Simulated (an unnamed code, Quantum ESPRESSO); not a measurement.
# Evanescent states of KZnF3, cubic perovskite type, lattice constant set to 4.047 Å, part 4 of 4

Aim: how fast states decay in the gap of KZnF3, cubic perovskite type, lattice constant set to 4.047 Å.

Quantum ESPRESSO 7.5; plane-wave DFT, LDA, GBRV ultrasoft pseudopotentials; cross-check by the unnamed code with PAW datasets.

So far. Step 2 (Self-consistent run): The run needed 10 iterations to bring the estimated error under 1e-09 Ry.

**6. Cross-check with the unnamed code**

As a check, the same structure is run in the unnamed code.

Level of this step: plane-wave DFT, LDA, unnamed-code PAW (unnamed code).

Contents of input.yaml:

```yaml
crystal:
  lattice:
    - [4.047, 0.0, 0.0]
    - [0.0, 4.047, 0.0]
    - [0.0, 0.0, 4.047]
  atoms:
    - { symbol: K, position: [0.0, 0.0, 0.0] }
    - { symbol: F, position: [0.5, 0.5, 0.0] }
    - { symbol: Zn, position: [0.5, 0.5, 0.5] }
    - { symbol: F, position: [0.5, 0.0, 0.5] }
    - { symbol: F, position: [0.0, 0.5, 0.5] }
kpoints:
  mp_grid: { grid: [6, 6, 6] }
hamiltonian:
  xc: lda
scf:
  occupations: { method: fixed }
  convergence: { dr2_threshold: 1.0e-09 }
output:
  transmission:
    leads: [[0, 0]]
    kpoints: [[0, 0], [0.5, 0], [0.5, 0.5], [0.25, 0]]
    e_range: [-2.07, 6.9]
    de: 0.23
```

Run with:

```bash
dft run input.yaml --threads 2 --pin off --max-ram 4096MiB --backend cpu --events-out ev --progress --plain --runs-dir out
```

Numbers of over 12 decimals in the logs are rounded to 6 here.

The log of the run:

```text
Engine: dft, aarch64-unknown-linux-gnu
Pseudopotentials: kind: paw
Pseudopotential: K, paw, valence charge 9, recommended cutoff 420 eV (normal), K.paw
Pseudopotential: F, paw, valence charge 7, recommended cutoff 420 eV (normal), F.paw
Pseudopotential: Zn, paw, valence charge 12, recommended cutoff 420 eV (normal), Zn.paw
Functional definition: SPW92
  exchange = slater_x
  correlation = pw_c
Crystal: 5 atoms, lattice volume = 66.283 Å³
Basis set: ecut = 420 eV, 1309 PW (Γ)
Bands: 26, of which v1, the nominal top of the filled ones, is band 21 counted from 1 (20 counted from 0)
Symmetry: 48 space group operations
Space group: Pm-3m (ITA 221), of the structure as read, at distance tolerance 4.0e-5 Å
k-points: 20 of 216
Non-local potential: K, projectors of the file, l = 0: 3, l = 1: 2, l = 2: 2
Non-local potential: F, projectors of the file, l = 0: 2, l = 1: 2, l = 2: 1
Non-local potential: Zn, projectors of the file, l = 0: 2, l = 1: 2, l = 2: 3, l = 3: 1
PAW form: soft (Blöchl's): semilocal exchange-correlation on the pseudo side does not see the compensation charge
PAW frozen core: K, regenerated for the run's functional, and the local potential with it (the file was generated under x = pbe(κ = 0.804, μ = 0.219515), c = pbe(β = 0.066725))
PAW frozen core: F, regenerated for the run's functional, and the local potential with it (the file was generated under x = pbe(κ = 0.804, μ = 0.219515), c = pbe(β = 0.066725))
PAW frozen core: Zn, regenerated for the run's functional, and the local potential with it (the file was generated under x = pbe(κ = 0.804, μ = 0.219515), c = pbe(β = 0.066725))
PAW one-centre angular grid: K, 110 points (default); XC on 64 Gauss nodes
PAW one-centre angular grid: F, 110 points (default); XC on 64 Gauss nodes
PAW one-centre angular grid: Zn, 590 points (default); XC on 64 Gauss nodes
Initial density: superposition of atomic densities (neutral atoms: chi_scale 0, normalization atom), corrected by the library's trained network
Initial wavefunctions: pseudopotential atomic-orbital guess
Functional: x = slater, c = lda
SCF iter   1: F=—  HF=-7128.441018 eV  |F-HF|=—  |Δ(HF+E_count)|=         —  Δρ=2.10e-2  dr2=2.03e-1  ethr=1.77e-3  ⟨swp⟩=4.5  Hψ=2235  notcnv=0  defer=39
preconditioner: auto → Resta (q_TF=auto, 2.529 Å⁻¹)  ε∞=4.1  [insulator: Δε(μ)=3.422 eV  Ē_g=16.814 eV  n_scr=18 (ndim 8)  ℏωp=29.6 eV  f_vac=0.047  ε∞_Penn≈4.1]
SCF iter   2: F=—  HF=-7128.382488 eV  |F-HF|=—  |Δ(HF+E_count)|=   5.85e-2  Δρ=5.32e-3  dr2=6.30e-3  ethr=4.83e-4  ⟨swp⟩=2.0  Hψ=1064  notcnv=0  defer=51
SCF iter   3: F=—  HF=-7128.380876 eV  |F-HF|=—  |Δ(HF+E_count)|=   1.61e-3  Δρ=2.41e-3  dr2=2.17e-3  ethr=1.50e-5  ⟨swp⟩=2.6  Hψ=883  notcnv=0  defer=53
SCF iter   4: F=—  HF=-7128.380441 eV  |F-HF|=—  |Δ(HF+E_count)|=   4.36e-4  Δρ=1.18e-3  dr2=4.96e-4  ethr=5.18e-6  ⟨swp⟩=1.2  Hψ=507  notcnv=0  defer=46
SCF iter   5: F=—  HF=-7128.380296 eV  |F-HF|=—  |Δ(HF+E_count)|=   1.44e-4  Δρ=2.51e-4  dr2=3.25e-5  ethr=1.18e-6  ⟨swp⟩=2.2  Hψ=798  notcnv=0  defer=39
SCF iter   6: F=—  HF=-7128.380290 eV  |F-HF|=—  |Δ(HF+E_count)|=   6.53e-6  Δρ=4.48e-5  dr2=1.62e-6  ethr=7.74e-8  ⟨swp⟩=2.8  Hψ=918  notcnv=0  defer=20
SCF iter   7: F=—  HF=-7128.380290 eV  |F-HF|=—  |Δ(HF+E_count)|=   6.17e-7  Δρ=8.09e-6  dr2=7.34e-8  ethr=3.86e-9  ⟨swp⟩=2.0  Hψ=893  notcnv=0  defer=20
SCF iter   8: F=—  HF=-7128.380290 eV  |F-HF|=—  |Δ(HF+E_count)|=   6.80e-9  Δρ=2.20e-6  dr2=4.71e-9  ethr=1.75e-10  ⟨swp⟩=2.4  Hψ=801  notcnv=0  defer=20
SCF iter   9: F=-7128.380290 eV  HF=-7128.380290 eV  |F-HF|=4.55e-11  |Δ(HF+E_count)|=   1.39e-9  Δρ=5.02e-7  dr2=1.01e-10  ethr=2.38e-12  ⟨swp⟩=8.0  Hψ=1969  notcnv=0
SCF 1 converged in 9 iterations: F = -7128.380290 eV  dr2 = 1.01e-10
  greatest PAW one-centre occupation: 0.995 electrons in one spin orbital (limit 2), on the Zn atom at site 2 (counted from 0), in its partial waves of l = 2
transmission: 7 of 28 steps passed
transmission: 14 of 28 steps passed
transmission: 21 of 28 steps passed
transmission: 28 of 28 steps passed
SCF converged after 9 iterations
Free energy (F): -7128.380290 eV
Harris-Foulkes:  -7128.380290 eV  (|F-HF|=4.55e-11)
Internal energy: -7128.380290 eV  (E = F + TS)
E sigma→0 (E₀):  -7128.380290 eV
Fermi energy:    3.763571 eV
--- Per-component energies (eV) ---
  E_band       = -163.940397
  E_kinetic    = 1000.295152
  E_local      = -4050.582612  (includes V_loc(G=0)·N_el)
  E_nonlocal   = 869.328447
  E_hartree    = 1589.753763
  E_xc         = -500.804433
  E_vxc        = -518.056318  (∫ρ·V_xc dr)
  E_paw        = -3070.187704  (= ΣΔE_a)
  E_vpaw       = -644.438114  (= ΣTr[D̂ρ^β])
  E_aug_tail   = 0.005659  (compensation charges beyond the density's cutoff)
  E_ewald      = -2968.342959
  E_core_change = 2.154396  (= ΣΔE_core)
  E_smearing   = -0.000000  (= −TS)
  E_closure    = -0.000000  (closes the sum)
  Σ components = -7128.380290   (vs F -7128.380290, Δ=0.00e0)
--- Band table (eV; the first three rows and the last of 20) ---
  k-point 0: bands = [... 17 lower, 1.7548, 1.9647, 1.9647, 1.9647, 7.4021, 12.2758, 12.2758, 12.8598, ... 1 higher]
  k-point 1: bands = [... 17 lower, 1.7849, 1.9248, 1.9787, 1.9787, 7.9496, 12.4658, 12.5074, 13.1588, ... 1 higher]
  k-point 2: bands = [... 17 lower, 1.7933, 2.0350, 2.0485, 2.0485, 9.2363, 12.3430, 12.9971, 14.3094, ... 1 higher]
  k-point 19: bands = [... 17 lower, 2.3486, 2.3486, 3.7636, 3.7636, 12.0255, 12.0255, 12.0255, 13.8371, ... 1 higher]
--- Transmission ---
  basis      : 145 plane waves across, 7 finite elements along
  points     : 4, as listed
  energies   : 40 from -2.070000 to 6.900000 eV about the Fermi level, 0.230000 eV apart; the leads are filled to 1.819283 eV, and channels, transmission and decay are at 1.840000 eV
  crystal 0  : K1F3Zn1, at the sites [0, 0], period 4.0470 Å: whole cells are its period
    offset         : up to 0.0000 Å between an atom of the period and one for which it stands
    channels       : 0.000000e0 a spin
    conductance    : none, the energies end too early or step too widely for 300 K: set another output.transmission.e_range or a lower de, or, where they end at an eighth of basis.ecutwfc, a higher one
    slowest decay  : 0.4064 /Å at (0.0000, 0.0000)
```

It took 27 s on 2 threads of Arm Neoverse V1, shared host; peak memory 0.33 GiB.

Numbers from this step:

```
free energy                                      : -7128.3803 eV
gap by band count                                : 3.639 eV
symmetry operations                              : 48
slowest decay at the grid energy nearest mid-gap : 0.4064 Å⁻¹
peak of the smallest κ at the zone centre        : 0.4837 Å⁻¹
peak of the smallest κ at (1/2, 0)               : 0.8646 Å⁻¹
peak of the smallest κ at (1/4, 0)               : 0.7960 Å⁻¹
valence top, on the run's zero                   : 3.764 eV
```

K across = (0, 0) in the cell's reciprocal vectors; values within 0.0025 1/Å of each other count once, columns are sorted by size at each energy, a dash where no further value was kept. Im kz of the slowest decaying states against energy, zero at the highest filled level of the SCF mesh:

| energy (eV) | decay 1 (Å⁻¹) | decay 2 (Å⁻¹) | decay 3 (Å⁻¹) |
| --- | --- | --- | --- |
| -2.07 | 0.237 | 0.257 | 0.521 |
| -1.61 | 0.118 | 0.270 | 0.288 |
| -1.15 | 0.413 | 0.501 | 0.652 |
| -0.69 | 0.461 | 0.698 | 0.725 |
| -0.46 | 0.473 | 0.750 | 0.788 |
| 0.00 | 0.484 | 0.786 | 0.948 |
| 0.46 | 0.480 | 0.809 | 0.978 |
| 0.92 | 0.465 | 0.823 | 0.978 |
| 1.38 | 0.440 | 0.830 | 0.943 |
| 1.84 | 0.406 | 0.832 | 0.909 |
| 2.30 | 0.361 | 0.829 | 0.876 |
| 2.53 | 0.334 | 0.826 | 0.860 |
| 2.99 | 0.262 | 0.817 | 0.828 |
| 3.45 | 0.145 | 0.797 | 0.804 |
| 3.91 | 0.765 | 0.787 | 0.940 |
| 4.37 | 0.732 | 0.766 | 0.910 |
| 4.83 | 0.697 | 0.742 | 0.878 |
| 5.29 | 0.658 | 0.713 | 0.844 |
| 5.52 | 0.638 | 0.696 | 0.826 |
| 5.98 | 0.595 | 0.658 | 0.788 |
| 6.44 | 0.546 | 0.614 | 0.746 |
| 6.90 | 0.125 | 0.491 | 0.559 |

K across = (0, 0) in the cell's reciprocal vectors. Re kz of states that move upwards, channel 1 against energy, zero at the highest filled level of the SCF mesh:

| energy (eV) | Re kz of states that move upwards, channel 1 (Å⁻¹) |
| --- | --- |
| -2.07 | -0.261 |
| -1.84 | - |
| -1.38 | - |
| -1.15 | - |
| -0.92 | - |
| -0.46 | - |
| -0.23 | - |
| 0.00 | - |
| 0.46 | - |
| 0.69 | - |
| 0.92 | - |
| 1.38 | - |
| 1.61 | - |
| 1.84 | - |
| 2.30 | - |
| 2.53 | - |
| 2.99 | - |
| 3.22 | - |
| 3.45 | - |
| 3.91 | 0.179 |
| 4.14 | 0.247 |
| 4.37 | 0.303 |
| 4.83 | 0.398 |
| 5.06 | 0.441 |
| 5.29 | 0.484 |
| 5.75 | 0.570 |
| 5.98 | 0.616 |
| 6.21 | 0.668 |
| 6.67 | - |
| 6.90 | - |

K across = (1/2, 0) in the cell's reciprocal vectors; values within 0.0025 1/Å of each other count once, columns are sorted by size at each energy, a dash where no further value was kept. The Im kz of the slowest decaying states by energy, zero at the highest filled level of the SCF mesh:

| energy (eV) | decay 1 (Å⁻¹) | decay 2 (Å⁻¹) | decay 3 (Å⁻¹) |
| --- | --- | --- | --- |
| -2.07 | 0.0823 | 0.285 | 0.644 |
| -1.84 | 0.0881 | 0.324 | 0.386 |
| -1.61 | 0.346 | 0.416 | 0.445 |
| -1.38 | 0.172 | 0.597 | 0.617 |
| -1.15 | 0.360 | 0.709 | 0.729 |
| -0.92 | 0.457 | 0.791 | 0.799 |
| -0.69 | 0.526 | 0.833 | 0.849 |
| -0.46 | 0.581 | 0.862 | 0.888 |
| -0.23 | 0.626 | 0.884 | 0.918 |
| 0.00 | 0.0273 | 0.664 | 0.900 |
| 0.46 | 0.310 | 0.727 | 0.920 |
| 0.69 | 0.378 | 0.754 | 0.925 |
| 0.92 | 0.434 | 0.777 | 0.928 |
| 1.15 | 0.484 | 0.798 | 0.929 |
| 1.38 | 0.531 | 0.817 | 0.927 |
| 1.61 | 0.575 | 0.834 | 0.924 |
| 1.84 | 0.618 | 0.849 | 0.920 |
| 2.07 | 0.661 | 0.863 | 0.914 |
| 2.30 | 0.706 | 0.876 | 0.907 |
| 2.53 | 0.753 | 0.887 | 0.898 |
| 2.76 | 0.805 | 0.888 | 0.897 |
| 2.99 | 0.865 | 0.877 | 0.906 |
| 3.22 | 0.865 | 0.914 | 0.936 |
| 3.45 | 0.851 | 0.921 | 1.02 |
| 3.68 | 0.837 | 0.927 | 0.970 |
| 3.91 | 0.821 | 0.914 | 0.933 |
| 4.14 | 0.804 | 0.852 | 0.937 |
| 4.37 | 0.786 | 0.789 | 0.941 |
| 4.83 | 0.668 | 0.747 | 0.947 |
| 5.06 | 0.609 | 0.726 | 0.949 |
| 5.29 | 0.550 | 0.703 | 0.934 |
| 5.52 | 0.488 | 0.679 | 0.913 |
| 5.75 | 0.420 | 0.653 | 0.890 |
| 5.98 | 0.342 | 0.625 | 0.867 |
| 6.21 | 0.242 | 0.595 | 0.843 |
| 6.44 | 0.0170 | 0.562 | 0.817 |
| 6.67 | 0.526 | 0.790 | 0.950 |
| 6.90 | 0.486 | 0.761 | 0.950 |

K across = (1/2, 1/2) in the cell's reciprocal vectors; values within 0.0025 1/Å of each other count once, columns are sorted by size at each energy, a dash where no further value was kept. Im kz of the slowest decaying states against energy, zero at the highest filled level of the SCF mesh:

| energy (eV) | decay 1 (Å⁻¹) | decay 2 (Å⁻¹) | decay 3 (Å⁻¹) |
| --- | --- | --- | --- |
| -2.07 | 0.856 | 1.25 | 1.39 |
| -1.84 | 0.226 | 0.322 | 0.403 |
| -1.38 | 0.123 | 0.554 | 0.579 |
| -1.15 | 0.313 | 0.650 | 0.991 |
| -0.92 | 0.406 | 0.703 | 1.09 |
| -0.46 | 0.521 | 0.780 | 1.16 |
| -0.23 | 0.562 | 0.811 | 1.19 |
| 0.00 | 0.0108 | 0.257 | 0.595 |
| 0.46 | 0.250 | 0.647 | 0.883 |
| 0.69 | 0.303 | 0.667 | 0.903 |
| 0.92 | 0.347 | 0.685 | 0.921 |
| 1.38 | 0.416 | 0.711 | 0.953 |
| 1.61 | 0.445 | 0.722 | 0.967 |
| 1.84 | 0.471 | 0.730 | 0.980 |
| 2.30 | 0.517 | 0.741 | 1.00 |
| 2.53 | 0.537 | 0.744 | 1.01 |
| 2.99 | 0.573 | 0.745 | 1.03 |
| 3.22 | 0.590 | 0.744 | 1.04 |
| 3.45 | 0.605 | 0.741 | 1.04 |
| 3.91 | 0.633 | 0.731 | 1.05 |
| 4.14 | 0.646 | 0.723 | 1.05 |
| 4.37 | 0.658 | 0.714 | 1.06 |
| 4.83 | 0.681 | 0.692 | 1.04 |
| 5.06 | 0.679 | 0.692 | 1.02 |
| 5.29 | 0.664 | 0.702 | 0.989 |
| 5.75 | 0.628 | 0.721 | 0.934 |
| 5.98 | 0.607 | 0.730 | 0.906 |
| 6.21 | 0.583 | 0.738 | 0.878 |
| 6.67 | 0.527 | 0.753 | 0.819 |
| 6.90 | 0.494 | 0.760 | 0.789 |

K across = (1/4, 0) in the cell's reciprocal vectors; values within 0.0025 1/Å of each other count once, columns are sorted by size at each energy, a dash where no further value was kept. Im kz of the slowest decaying states against energy, zero at the highest filled level of the SCF mesh:

| energy (eV) | decay 1 (Å⁻¹) | decay 2 (Å⁻¹) | decay 3 (Å⁻¹) |
| --- | --- | --- | --- |
| -2.07 | 0.294 | 0.534 | 0.639 |
| -1.61 | 0.357 | 0.508 | 0.568 |
| -1.15 | 0.413 | 0.682 | 0.718 |
| -0.69 | 0.534 | 0.786 | 0.834 |
| -0.46 | 0.279 | 0.568 | 0.806 |
| 0.00 | 0.570 | 0.829 | 0.920 |
| 0.46 | 0.671 | 0.833 | 0.949 |
| 0.92 | 0.756 | 0.817 | 0.980 |
| 1.38 | 0.777 | 0.835 | 0.976 |
| 1.84 | 0.716 | 0.912 | 0.935 |
| 2.30 | 0.648 | 0.906 | 0.993 |
| 2.53 | 0.613 | 0.894 | 1.04 |
| 2.99 | 0.542 | 0.870 | 1.05 |
| 3.45 | 0.465 | 0.844 | 1.03 |
| 3.91 | 0.377 | 0.815 | 0.986 |
| 4.37 | 0.261 | 0.783 | 0.948 |
| 4.83 | 0.748 | 0.910 | 1.01 |
| 5.29 | 0.709 | 0.869 | 0.998 |
| 5.52 | 0.688 | 0.848 | 0.993 |
| 5.98 | 0.643 | 0.804 | 0.983 |
| 6.44 | 0.593 | 0.754 | 0.972 |
| 6.90 | 0.536 | 0.698 | 0.960 |

**7. Worked from the printed numbers**

T falls as exp(−2κd). With κ = 0.406 1/Å, 10 Å of barrier pass exp(−2 × 0.406 × 10) = 3.0e-4 of that channel, interfaces aside.

**8. Summary of results**

- gap on the SCF mesh: 3.61 eV
- smallest κ at mid-gap among the four k points, at the zone centre: 0.406 Å⁻¹
- peak of the smallest κ in the stop band at the zone centre: 0.481 Å⁻¹
- peak of the smallest κ in the stop band at (1/2, 0): 0.863 Å⁻¹
- peak of the smallest κ in the stop band at (1/4, 0): 0.794 Å⁻¹
- energy of the peak at the zone centre, over the highest filled level: 0.00 eV
- peak at the zone centre by the unnamed code: 0.484 Å⁻¹

**Reading.** With a gap of 3.61 eV on the mesh, the smallest κ at mid-gap among the four k points, at the zone centre is 0.406 Å⁻¹ (LDA, GBRV ultrasoft). For a barrier with the Fermi level at mid-gap the slowest state found, at the zone centre, loses a factor of ten in probability every 2.8 Å or so. Stop bands away from the zone centre are mostly wider than the gap, so their peaks can lie above the conduction bottom. At the zone centre pwcond's peak is 0.481 and the unnamed code's 0.484 1/Å, 1 % apart. A semilocal gap is too small, often by a third to a half and by more in narrow-gap crystals, so real barriers decay faster.

[Logs are printed without paths, hosts, clocks, repeated set-up lines and the standing remarks that a program may print on its own settings, such as how far it seeks lower states.]

[Hosts, paths, dates, database ids (printed as entryN), source tags and the programs' standing remarks are cut or masked in the printed files.]

[Maps of the electrostatic potential energy from the unnamed code leave out the sawtooth potential of an applied field or a dipole correction, so their vacuum need not be flat; planar profiles and work functions include it.]
